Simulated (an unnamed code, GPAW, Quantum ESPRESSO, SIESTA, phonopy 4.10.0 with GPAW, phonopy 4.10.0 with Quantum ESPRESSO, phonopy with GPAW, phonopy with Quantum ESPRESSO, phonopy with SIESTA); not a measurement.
# HfO2 (P-3m1): zone-centre modes from displaced atoms

Wanted: relaxed cell and Γ modes of HfO2 (P-3m1), from more than one program.

Main program and level: Quantum ESPRESSO 7.5; DFT LDA, plane waves, GBRV ultrasoft pseudopotentials (first level).

### Step 1. The structure

The cell holds 3 atoms: 1 Hf and 2 O. Its edges and angles: a = 3.240 Å, b = 3.240 Å, c = 20.000 Å, α = 90.0°, β = 90.0°, γ = 120.0°. Vacuum lies along c.

### Step 2. A probe with smearing

A cheap run with smearing and empty bands tells whether the crystal has a gap, which sets the smearing width and the k meshes later on.

This step: DFT LDA, scalar-relativistic, plane waves, PAW; PAW set soft_1 (unnamed code).

The input, input.yaml:

```yaml
crystal:
  lattice:
    - [3.24, 0.0, 0.0]
    - [-1.62, 2.80592, 0.0]
    - [0.0, 0.0, 20.0]
  atoms:
    - { symbol: Hf, position: [0.0, 0.0, 0.5] }
    - { symbol: O, position: [0.333333, 0.666667, 0.55635] }
    - { symbol: O, position: [0.666667, 0.333333, 0.44365] }
kpoints:
  mp_grid: { grid: [6, 6, 1] }
hamiltonian:
  xc: lda
  pseudopotentials: { kind: paw, paw: { folder: soft_1 }, xc_functional: pbe }
scf:
  occupations: { method: gaussian, width: 0.1 }
output:
  forces: true
  stress: true
  eigenvalues: true
```

Started as:

```
> dft run input.yaml --threads 2 --pin off --max-ram 5120MiB --backend cpu --events-out ev --progress --plain --runs-dir out
```

Numbers of over 12 decimals in the logs are rounded to 6 here.

What it wrote:

```text
Warning: the atoms were moved onto the symmetric positions of the space group found under crystal.symmetry.tolerance 1.0e-5 (fractional; no operation is sought that the atoms, as they stand in a round, miss by more than twice it, and no atom is moved by as much as it), and the run uses the moved positions. Before a round's move an operation carried an atom to 3.24e-6 Å from where it should land, the largest such dist [...]
Engine: dft, aarch64-unknown-linux-gnu
Pseudopotentials: kind: paw
Pseudopotential: Hf, paw, valence charge 26, recommended cutoff 420 eV (normal), soft_1/Hf.paw
Pseudopotential: O, paw, valence charge 6, recommended cutoff 420 eV (normal), soft_1/O.paw
Functional definition: SPW92
  exchange = slater_x
  correlation = pw_c
Crystal: 3 atoms, lattice volume = 181.824 Å³
Basis set: ecut = 420 eV, 3643 PW (Γ)
Bands: 23, of which v1, the nominal top of the filled ones, is band 19 counted from 1 (18 counted from 0)
[...]
E_core_change = 2.650931  (= ΣΔE_core)
  E_smearing   = -0.000000  (= −TS)
  E_closure    = 0.000000  (closes the sum)
  Σ components = -16592.129658   (vs F -16592.129658, Δ=0.00e0)
--- Forces (eV/Å), atoms counted from 1 ---
  atom   1  Hf     0.00000000     0.00000000     0.00000000
  atom   2  O     -0.00000000    -0.00000000    -3.06048145
  atom   3  O      0.00000000     0.00000000     3.06048145
  max |Σ_I F_I| component: 4.44e-16 eV/Å
--- Stress (GPa, compression-positive) ---
       -4.771718       0.000000      -0.000000
       -0.000000      -4.771718       0.000000
       -0.000000       0.000000      -6.081299
  P = ⅓ Tr σ = -5.2082 GPa (-52.082 kbar)
--- Band table (eV; the first three rows and the last of 7) ---
  k-point 0: bands = [... 15 lower, -7.5271, -5.1897, -4.8922, -4.8922, -0.0660, -0.0660, 0.5720, 1.5776]
  k-point 1: bands = [... 15 lower, -7.2809, -5.8628, -5.2045, -4.8721, -0.3183, 0.4956, 1.0763, 2.0827]
  k-point 2: bands = [... 15 lower, -6.9608, -6.2545, -5.4932, -4.9437, -0.7253, 1.3382, 1.5730, 3.1279]
  k-point 6: bands = [... 15 lower, -7.3076, -5.8793, -5.8793, -5.4913, 0.3694, 0.9224, 0.9224, 4.5369]
[key lines of the parts left out:]
SCF converged after 10 iterations
Free energy (F): -16592.129658 eV
Fermi energy:    -2.856114 eV
```

Elapsed: 1.2 s, on 2 threads of Arm Neoverse V1, shared host; peak memory 0.36 GiB; 2.2 s of CPU time.

Worked out from the results:

```yaml
gap_on_the_k_mesh: 3.865 eV
area_per_atom: 3.03 Å²
```

A gap of 3.9 eV opens on this mesh, so the crystal is taken as an insulator.

### Step 3. The level's own cell, Quantum ESPRESSO LDA

A level has its own equilibrium cell, which is sought here; levels that aren't relaxed below take the first one's cell. Plane waves with GBRV ultrasoft potentials: the basis doesn't move with the atoms and converges with the cutoff.

This step: DFT LDA, plane waves, GBRV ultrasoft pseudopotentials (Quantum ESPRESSO 7.5).

The input, relax.py:

```python
import os
import numpy as np
from ase.io import read, write
from ase.calculators.espresso import Espresso, EspressoProfile
from ase.constraints import FixSymmetry
from ase.optimize import BFGS
from ase.filters import FrechetCellFilter

def calculator(label):
    return Espresso(profile=EspressoProfile(command='mpirun -n 2 pw.x -nk 2', pseudo_dir=os.path.abspath('pseudo')), directory=label,
                    pseudopotentials={'Hf': 'Hf.upf', 'O': 'O.upf'}, kpts=(9, 9, 1),
                    input_data=dict(ecutwfc=61.0, ecutrho=366.0, occupations='smearing', smearing='gaussian', degauss=0.002, conv_thr=1e-10,
                                    mixing_beta=0.7, electron_maxstep=200, tprnfor=True, tstress=True))

atoms = read('POSCAR')
atoms.set_constraint(FixSymmetry(atoms, symprec=1e-3))
atoms.calc = calculator('relax')
opt = BFGS(FrechetCellFilter(atoms, mask=[1, 1, 0, 0, 0, 1]), trajectory='relax.traj')
if not opt.run(fmax=0.002, steps=80):
    raise RuntimeError('relaxation not converged')
print('cell', atoms.cell.cellpar().round(4), 'volume per atom', round(atoms.get_volume() / len(atoms), 4))
```

The input, POSCAR:

```
Hf O 
 1.0000000000000000
     3.2400000000000002    0.0000000000000000    0.0000000000000000
    -1.6200000000000001    2.8059200000000000    0.0000000000000000
     0.0000000000000000    0.0000000000000000   20.0000000000000000
 Hf  O  
   1   2
Direct
  0.0000000000000000  0.0000000000000000  0.5000000000000000
  0.3333330000000000  0.6666670000000000  0.5563500000000000
  0.6666670000000000  0.3333330000000000  0.4436500000000000
```

Started as:

```
> python relax.py
```

What it wrote:

```text
[clock times left out]
Step          Energy          fmax
BFGS:    0    -3041.520888        3.151795
BFGS:    1    -3041.856575        2.365042
BFGS:    2    -3042.151342        0.960222
BFGS:    3    -3042.183016        0.289521
BFGS:    4    -3042.187471        0.248675
BFGS:    5    -3042.199147        0.068103
BFGS:    6    -3042.199433        0.012096
BFGS:    7    -3042.199451        0.000699
cell [  3.1923   3.1923  20.      90.      90.     120.    ] volume per atom 58.8351
```

The steps of the relaxation:

```tsv
step	energy less that of the first step (eV)	largest force (eV/Å)	volume (Å³)
1	0.0000	3.1518	181.82
2	-0.3357	2.3650	178.57
3	-0.6305	0.4755	170.52
4	-0.6621	0.2895	173.07
5	-0.6666	0.2084	173.43
6	-0.6783	0.0301	176.04
7	-0.6785	0.0107	176.45
8	-0.6786	0.0007	176.51
```

```tsv
cell as run	before	after	change
a (Å)	3.240	3.192	-1.5 %
b (Å)	3.240	3.192	-1.5 %
```

The atoms that moved most (Å, along periodic axes as changes of fractional coordinates times the final cell, across vacuum about the mean position):

```tsv
atom	dx	dy	dz	length
O2	0.000	0.000	-0.175	0.175
O3	0.000	0.000	0.175	0.175
```

The relaxed structure:

```
CELL_PARAMETERS angstrom
3.19226 0.00000 0.00000
-1.59613 2.76458 0.00000
0.00000 0.00000 20.00000
ATOMIC_POSITIONS crystal
Hf 0.00000 0.00000 0.50000
O 0.33333 0.66667 0.54759
O 0.66667 0.33333 0.45241
```

Worked out from the results:

```yaml
area_per_atom: 2.942 Å²
```

The cutoff is raised for this step, since the stress converges more slowly than the forces and a low one would shrink the cell.

### Step 4. Forces on displaced atoms, Quantum ESPRESSO LDA (own cell)

At the zone centre all cells move alike, so single atoms of the unit cell are moved, by 0.01 Å along the few directions that symmetry leaves unlike. In this tall cell the chosen directions point almost along c, so the in-plane shifts are only some thousandths of an Å and the in-plane and shear modes carry more noise.

The input, forces.py:

```python
import os
import numpy as np
from ase.io import read, write
from ase.calculators.espresso import Espresso, EspressoProfile
from glob import glob

def calculator(label):
    return Espresso(profile=EspressoProfile(command='mpirun -n 2 pw.x -nk 2', pseudo_dir=os.path.abspath('pseudo')), directory=label,
                    pseudopotentials={'Hf': 'Hf.upf', 'O': 'O.upf'}, kpts=(9, 9, 1),
                    input_data=dict(ecutwfc=45.0, ecutrho=270.0, occupations='smearing', smearing='gaussian', degauss=0.002, conv_thr=1e-10,
                                    mixing_beta=0.7, electron_maxstep=200, tprnfor=True, tstress=False))

forces = []
for name in sorted(glob('POSCAR-*')):
    atoms = read(name, format='vasp')
    atoms.calc = calculator(name.replace('POSCAR', 'disp'))
    forces.append(atoms.get_forces())
    print(name, 'energy', round(atoms.get_potential_energy(), 6), 'eV  largest force', round(float(abs(forces[-1]).max()), 5), 'eV/A', flush=True)
np.save('forces.npy', np.array(forces))
```

The input, POSCAR:

```
Hf O 
 1.0000000000000000
     3.1922634500165796    0.0000000000000000    0.0000000000000000
    -1.5961317000082902    2.7645812577206703    0.0000000000000000
     0.0000000000000000    0.0000000000000000   20.0000000000000000
 Hf  O  
   1   2
Direct
  0.0000000000000000  0.0000000000000000  0.5000000000000000
  0.3333333333333333  0.6666666666666665  0.5475917000000000
  0.6666666666666666  0.3333333333333333  0.4524083000000000
```

The input, displace.py:

```python
import phonopy
from phonopy.interface.calculator import read_crystal_structure, write_supercells_with_displacements

cell, info = read_crystal_structure('POSCAR', interface_mode='vasp')
ph = phonopy.Phonopy(cell, supercell_matrix=[1, 1, 1], primitive_matrix='P')
ph.generate_displacements(distance=0.01)
write_supercells_with_displacements('vasp', ph.supercell, ph.supercells_with_displacements)
ph.save('phonopy_disp.yaml')
print(len(ph.supercells_with_displacements), 'displaced supercells of', len(ph.supercell), 'atoms')
```

Started as:

```
> python displace.py
> python forces.py
```

What it wrote:

```text
POSCAR-001 energy -3042.174349 eV  largest force 0.28663 eV/A
POSCAR-002 energy -3042.175017 eV  largest force 0.15881 eV/A
POSCAR-003 energy -3042.174882 eV  largest force 0.17033 eV/A
```

The largest force components lie between 0.16 and 0.29 eV/Å. The forces are taken at 45 Ry, well under the cutoff of the relaxation, so they carry a larger basis error.

### Step 5. From forces to phonons, Quantum ESPRESSO LDA (own cell)

Forces over shifts give the constants, symmetry fills in the rest, and the drift of the forces is removed so that the acoustic modes vanish at Γ.

The input, phonons.py:

```python
import numpy as np
import phonopy

ph = phonopy.load('phonopy_disp.yaml', produce_fc=False, is_nac=False)
f = np.load('forces.npy')
ph.forces = f - f.mean(axis=1, keepdims=True)
ph.produce_force_constants()
ph.symmetrize_force_constants()
ph.run_qpoints([[0, 0, 0]])
print('THz', np.round(ph.qpoints.frequencies[0], 3))
ph.set_irreps([0, 0, 0], degeneracy_tolerance=0.05)
ph.show_irreps()
```

Started as:

```
> python phonons.py
```

What it wrote:

```text
THz [-0.    -0.    -0.     9.242  9.242 16.168 16.316 16.316 16.957]

-------------------------------
  Irreducible representations
-------------------------------
q-point: [0. 0. 0.]
Point group: -3m
Point group at q-point: -3m

Original rotation matrices:

     1         2         3         4         5         6
 --------  --------  --------  --------  --------  --------
  1  0  0  -1  0  0   0 -1  0   0  1  0  -1  1  0   1 -1  0
  0  1  0   0 -1  0   1 -1  0  -1  1  0  -1  0  0   1  0  0
  0  0  1   0  0 -1   0  0  1   0  0 -1   0  0  1   0  0 -1

     7         8         9        10        11        12
 --------  --------  --------  --------  --------  --------
  0  1  0   0 -1  0   1 -1  0  -1  1  0  -1  0  0   1  0  0
  1  0  0  -1  0  0   0 -1  0   0  1  0  -1  1  0   1 -1  0
  0  0 -1   0  0  1   0  0 -1   0  0  1   0  0 -1   0  0  1

Transformation matrix:

 1.000  0.000  0.000
 0.000  1.000  0.000
 0.000  0.000  1.000

Rotation matrices after transformation matrix:

     E         i        C3        S6        C3        S6
 --------  --------  --------  --------  --------  --------
  1  0  0  -1  0  0   0 -1  0   0  1  0  -1  1  0   1 -1  0
  0  1  0   0 -1  0   1 -1  0  -1  1  0  -1  0  0   1  0  0
  0  0  1   0  0 -1   0  0  1   0  0 -1   0  0  1   0  0 -1

    C2'       sgd       C2'       sgd       C2'       sgd
 --------  --------  --------  --------  --------  --------
  0  1  0   0 -1  0   1 -1  0  -1  1  0  -1  0  0   1  0  0
  1  0  0  -1  0  0   0 -1  0   0  1  0  -1  1  0   1 -1  0
  0  0 -1   0  0  1   0  0 -1   0  0  1   0  0 -1   0  0  1

Character table:

  1 (  -0.000): Not found. Try adjusting tolerance value in IRREPS.
    ( 3,   0.0) ( 3, 180.0) ( 0,   0.0) ( 0,   0.0) ( 0,   0.0) ( 0,   0.0)
    ( 1, 180.0) ( 1,   0.0) ( 1, 180.0) ( 1,   0.0) ( 1, 180.0) ( 1,   0.0)

  4 (   9.242): Eu
    ( 2,   0.0) ( 2, 180.0) ( 1, 180.0) ( 1,   0.0) ( 1, 180.0) ( 1,   0.0)
    ( 0,   0.0) ( 0,   0.0) ( 0,   0.0) ( 0,   0.0) ( 0,   0.0) ( 0,   0.0)

  6 (  16.168): A2u
    ( 1,   0.0) ( 1, 180.0) ( 1,   0.0) ( 1, 180.0) ( 1,   0.0) ( 1, 180.0)
    ( 1, 180.0) ( 1,   0.0) ( 1, 180.0) ( 1,   0.0) ( 1, 180.0) ( 1,   0.0)

  7 (  16.316): Eg
    ( 2,   0.0) ( 2,   0.0) ( 1, 180.0) ( 1, 180.0) ( 1, 180.0) ( 1, 180.0)
    ( 0,   0.0) ( 0,   0.0) ( 0,   0.0) ( 0,   0.0) ( 0,   0.0) ( 0,   0.0)

  9 (  16.957): A1g
    ( 1,   0.0) ( 1,   0.0) ( 1,   0.0) ( 1,   0.0) ( 1,   0.0) ( 1,   0.0)
    ( 1,   0.0) ( 1,   0.0) ( 1,   0.0) ( 1,   0.0) ( 1,   0.0) ( 1,   0.0)
```

Worked out from the results:

```
highest optical zone-centre mode (no LO-TO term) : 565.6 cm⁻¹
lowest optical zone-centre mode                  : 308.3 cm⁻¹
```

No LO-TO term; unit eigenvectors of the mass-weighted matrix. Modes at Γ, with each element's share of the kinetic energy:

```tsv
mode	frequency (cm⁻¹)	Hf %	O %
1	0.0	85	15
2	0.0	85	15
3	0.0	85	15
4	308.3	15	85
5	308.3	15	85
6	539.3	15	85
7	544.2	0	100
8	544.2	0	100
9	565.6	0	100
```

Displacements in mode 4 (308.3 cm⁻¹), the largest set to 1:
```
Hf1  0.00 -0.18  0.00
O2   0.00  1.00  0.00
O3   0.00  1.00  0.00
```

Displacements in mode 7 (544.2 cm⁻¹), the largest set to 1:
```
Hf1  0.00  0.00  0.00
O2   0.37  1.00  0.00
O3  -0.37 -1.00  0.00
```

The lowest optical mode at Γ lies at 308 cm⁻¹.

### Step 6. The level's own cell, GPAW LDA

A level has its own equilibrium cell, which is sought here; levels that aren't relaxed below take the first one's cell. Plane waves don't move with the atoms and converge with the cutoff; the PAW setups add fixed atomic parts.

This step: DFT LDA, scalar-relativistic, plane waves, GPAW PAW setups (GPAW 26.7.0).

The input, relax.py:

```python
import os
import numpy as np
from ase.io import read, write
from gpaw import GPAW, PW, FermiDirac
from ase.constraints import FixSymmetry
from ase.optimize import BFGS
from ase.filters import FrechetCellFilter

def calculator(label):
    return GPAW(mode=PW(850), xc='LDA', kpts={'size': (9, 9, 1), 'gamma': True}, occupations=FermiDirac(0.01),
                convergence={'forces': 1e-4, 'density': 1e-7}, maxiter=200, txt=label + '.txt')

atoms = read('POSCAR')
atoms.set_constraint(FixSymmetry(atoms, symprec=1e-3))
atoms.calc = calculator('relax')
opt = BFGS(FrechetCellFilter(atoms, mask=[1, 1, 0, 0, 0, 1]), trajectory='relax.traj')
if not opt.run(fmax=0.002, steps=80):
    raise RuntimeError('relaxation not converged')
print('cell', atoms.cell.cellpar().round(4), 'volume per atom', round(atoms.get_volume() / len(atoms), 4))
```

POSCAR is that of step 4.

Started as:

```
> mpirun -n 2 gpaw python relax.py
```

What it wrote:

```text
[clock times left out]
Step          Energy          fmax
BFGS:    0      -30.168316        0.083175
BFGS:    1      -30.168618        0.049549
BFGS:    2      -30.168785        0.001589
cell [  3.1951   3.1951  20.      90.      90.     120.    ] volume per atom 58.9396
cell [  3.1951   3.1951  20.      90.      90.     120.    ] volume per atom 58.9396
```

Little changed from the start: no atom moved by 0.005 Å and no cell edge by 0.1 %.

Worked out from the results:

- area per atom: 2.947 Å²

The cutoff is raised for this step, since the stress converges more slowly than the forces and a low one would shrink the cell.

### Step 7. Forces on displaced atoms, GPAW LDA (own cell)

In this tall cell the chosen directions point almost along c, so the in-plane shifts are only some thousandths of an Å and the in-plane and shear modes carry more noise.

The input, forces.py:

```python
import os
import numpy as np
from ase.io import read, write
from gpaw import GPAW, PW, FermiDirac
from glob import glob
from ase.parallel import parprint, world

def calculator(label):
    return GPAW(mode=PW(650), xc='LDA', kpts={'size': (9, 9, 1), 'gamma': True}, occupations=FermiDirac(0.01),
                convergence={'forces': 1e-4, 'density': 1e-7}, maxiter=200, txt=label + '.txt')

forces = []
for name in sorted(glob('POSCAR-*')):
    atoms = read(name, format='vasp')
    atoms.calc = calculator(name.replace('POSCAR', 'disp'))
    forces.append(atoms.get_forces())
    parprint(name, 'energy', round(atoms.get_potential_energy(), 6), 'eV  largest force', round(float(abs(forces[-1]).max()), 5), 'eV/A', flush=True)
if world.rank == 0:
    np.save('forces.npy', np.array(forces))
```

The input, POSCAR:

```
Hf O 
 1.0000000000000000
     3.1950956247568465    0.0000000000000000    0.0000000000000000
    -1.5975478123784232    2.7670339785599416    0.0000000000000000
     0.0000000000000000    0.0000000000000000   20.0000000000000000
 Hf  O  
   1   2
Direct
  0.0000000000000000  0.0000000000000000  0.5000000000000000
  0.3333333333333333  0.6666666666666666  0.5477370000000000
  0.6666666666666666  0.3333333333333333  0.4522630000000001
```

displace.py is that of step 4.

Started as:

```
> python displace.py
> mpirun -n 2 gpaw python forces.py
```

What it wrote:

```text
POSCAR-001 energy -30.09827 eV  largest force 0.28453 eV/A
POSCAR-002 energy -30.098963 eV  largest force 0.15439 eV/A
POSCAR-003 energy -30.098751 eV  largest force 0.17569 eV/A
```

Numbers from this step:

```
net force left over, by displaced cell : 1.00e-5, 0.00114, 4.10e-4 eV/Å
```

The largest force components lie between 0.15 and 0.28 eV/Å. The forces are taken at 650 eV, well under the cutoff of the relaxation, so they carry a larger basis error.

### Step 8. From forces to phonons, GPAW LDA (own cell)

phonons.py is that of step 5.

Started as:

```
> python phonons.py
```

What it wrote:

```text
THz [-0.    -0.    -0.     9.145  9.145 16.115 16.351 16.351 17.009]

-------------------------------
  Irreducible representations
-------------------------------
q-point: [0. 0. 0.]
Point group: -3m
Point group at q-point: -3m

Original rotation matrices:

     1         2         3         4         5         6
 --------  --------  --------  --------  --------  --------
  1  0  0  -1  0  0   0 -1  0   0  1  0  -1  1  0   1 -1  0
  0  1  0   0 -1  0   1 -1  0  -1  1  0  -1  0  0   1  0  0
  0  0  1   0  0 -1   0  0  1   0  0 -1   0  0  1   0  0 -1

     7         8         9        10        11        12
 --------  --------  --------  --------  --------  --------
  0  1  0   0 -1  0   1 -1  0  -1  1  0  -1  0  0   1  0  0
  1  0  0  -1  0  0   0 -1  0   0  1  0  -1  1  0   1 -1  0
  0  0 -1   0  0  1   0  0 -1   0  0  1   0  0 -1   0  0  1

Transformation matrix:

 1.000  0.000  0.000
 0.000  1.000  0.000
 0.000  0.000  1.000

Rotation matrices after transformation matrix:

     E         i        C3        S6        C3        S6
 --------  --------  --------  --------  --------  --------
  1  0  0  -1  0  0   0 -1  0   0  1  0  -1  1  0   1 -1  0
  0  1  0   0 -1  0   1 -1  0  -1  1  0  -1  0  0   1  0  0
  0  0  1   0  0 -1   0  0  1   0  0 -1   0  0  1   0  0 -1

    C2'       sgd       C2'       sgd       C2'       sgd
 --------  --------  --------  --------  --------  --------
  0  1  0   0 -1  0   1 -1  0  -1  1  0  -1  0  0   1  0  0
  1  0  0  -1  0  0   0 -1  0   0  1  0  -1  1  0   1 -1  0
  0  0 -1   0  0  1   0  0 -1   0  0  1   0  0 -1   0  0  1

Character table:

  1 (  -0.000): Not found. Try adjusting tolerance value in IRREPS.
    ( 3,   0.0) ( 3, 180.0) ( 0,   0.0) ( 0,   0.0) ( 0,   0.0) ( 0,   0.0)
    ( 1, 180.0) ( 1,   0.0) ( 1, 180.0) ( 1,   0.0) ( 1, 180.0) ( 1,   0.0)

  4 (   9.145): Eu
    ( 2,   0.0) ( 2, 180.0) ( 1, 180.0) ( 1,   0.0) ( 1, 180.0) ( 1,   0.0)
    ( 0,   0.0) ( 0,   0.0) ( 0,   0.0) ( 0,   0.0) ( 0,   0.0) ( 0,   0.0)

  6 (  16.115): A2u
    ( 1,   0.0) ( 1, 180.0) ( 1,   0.0) ( 1, 180.0) ( 1,   0.0) ( 1, 180.0)
    ( 1, 180.0) ( 1,   0.0) ( 1, 180.0) ( 1,   0.0) ( 1, 180.0) ( 1,   0.0)

  7 (  16.351): Eg
    ( 2,   0.0) ( 2,   0.0) ( 1, 180.0) ( 1, 180.0) ( 1, 180.0) ( 1, 180.0)
    ( 0,   0.0) ( 0,   0.0) ( 0,   0.0) ( 0,   0.0) ( 0,   0.0) ( 0,   0.0)

  9 (  17.009): A1g
    ( 1,   0.0) ( 1,   0.0) ( 1,   0.0) ( 1,   0.0) ( 1,   0.0) ( 1,   0.0)
    ( 1,   0.0) ( 1,   0.0) ( 1,   0.0) ( 1,   0.0) ( 1,   0.0) ( 1,   0.0)
```

Numbers from this step:

```yaml
highest_optical_zone_centre_mode_no_lo_to_term: 567.4 cm⁻¹
lowest_optical_zone_centre_mode: 305.1 cm⁻¹
```

No LO-TO term; unit eigenvectors of the mass-weighted matrix. Modes at Γ, with each element's share of the kinetic energy:

```tsv
mode	frequency (cm⁻¹)	Hf %	O %
1	0.0	85	15
2	0.0	85	15
3	0.0	85	15
4	305.1	15	85
5	305.1	15	85
6	537.5	15	85
7	545.4	0	100
8	545.4	0	100
9	567.4	0	100
```

The highest optical mode goes from 565.6 cm⁻¹ in the first level to 567.4 cm⁻¹, in a cell 0.2 % larger.

[end of part 1 of 2]

[Host names and launcher messages were left out of these logs when they were recorded.]

[Logs are printed without paths, hosts, clocks, repeated set-up lines and the standing remarks that a program may print on its own settings, such as how far it seeks lower states.]

[Hosts, paths, dates, database ids (printed as entryN), source tags and the programs' standing remarks are cut or masked in the printed files.]
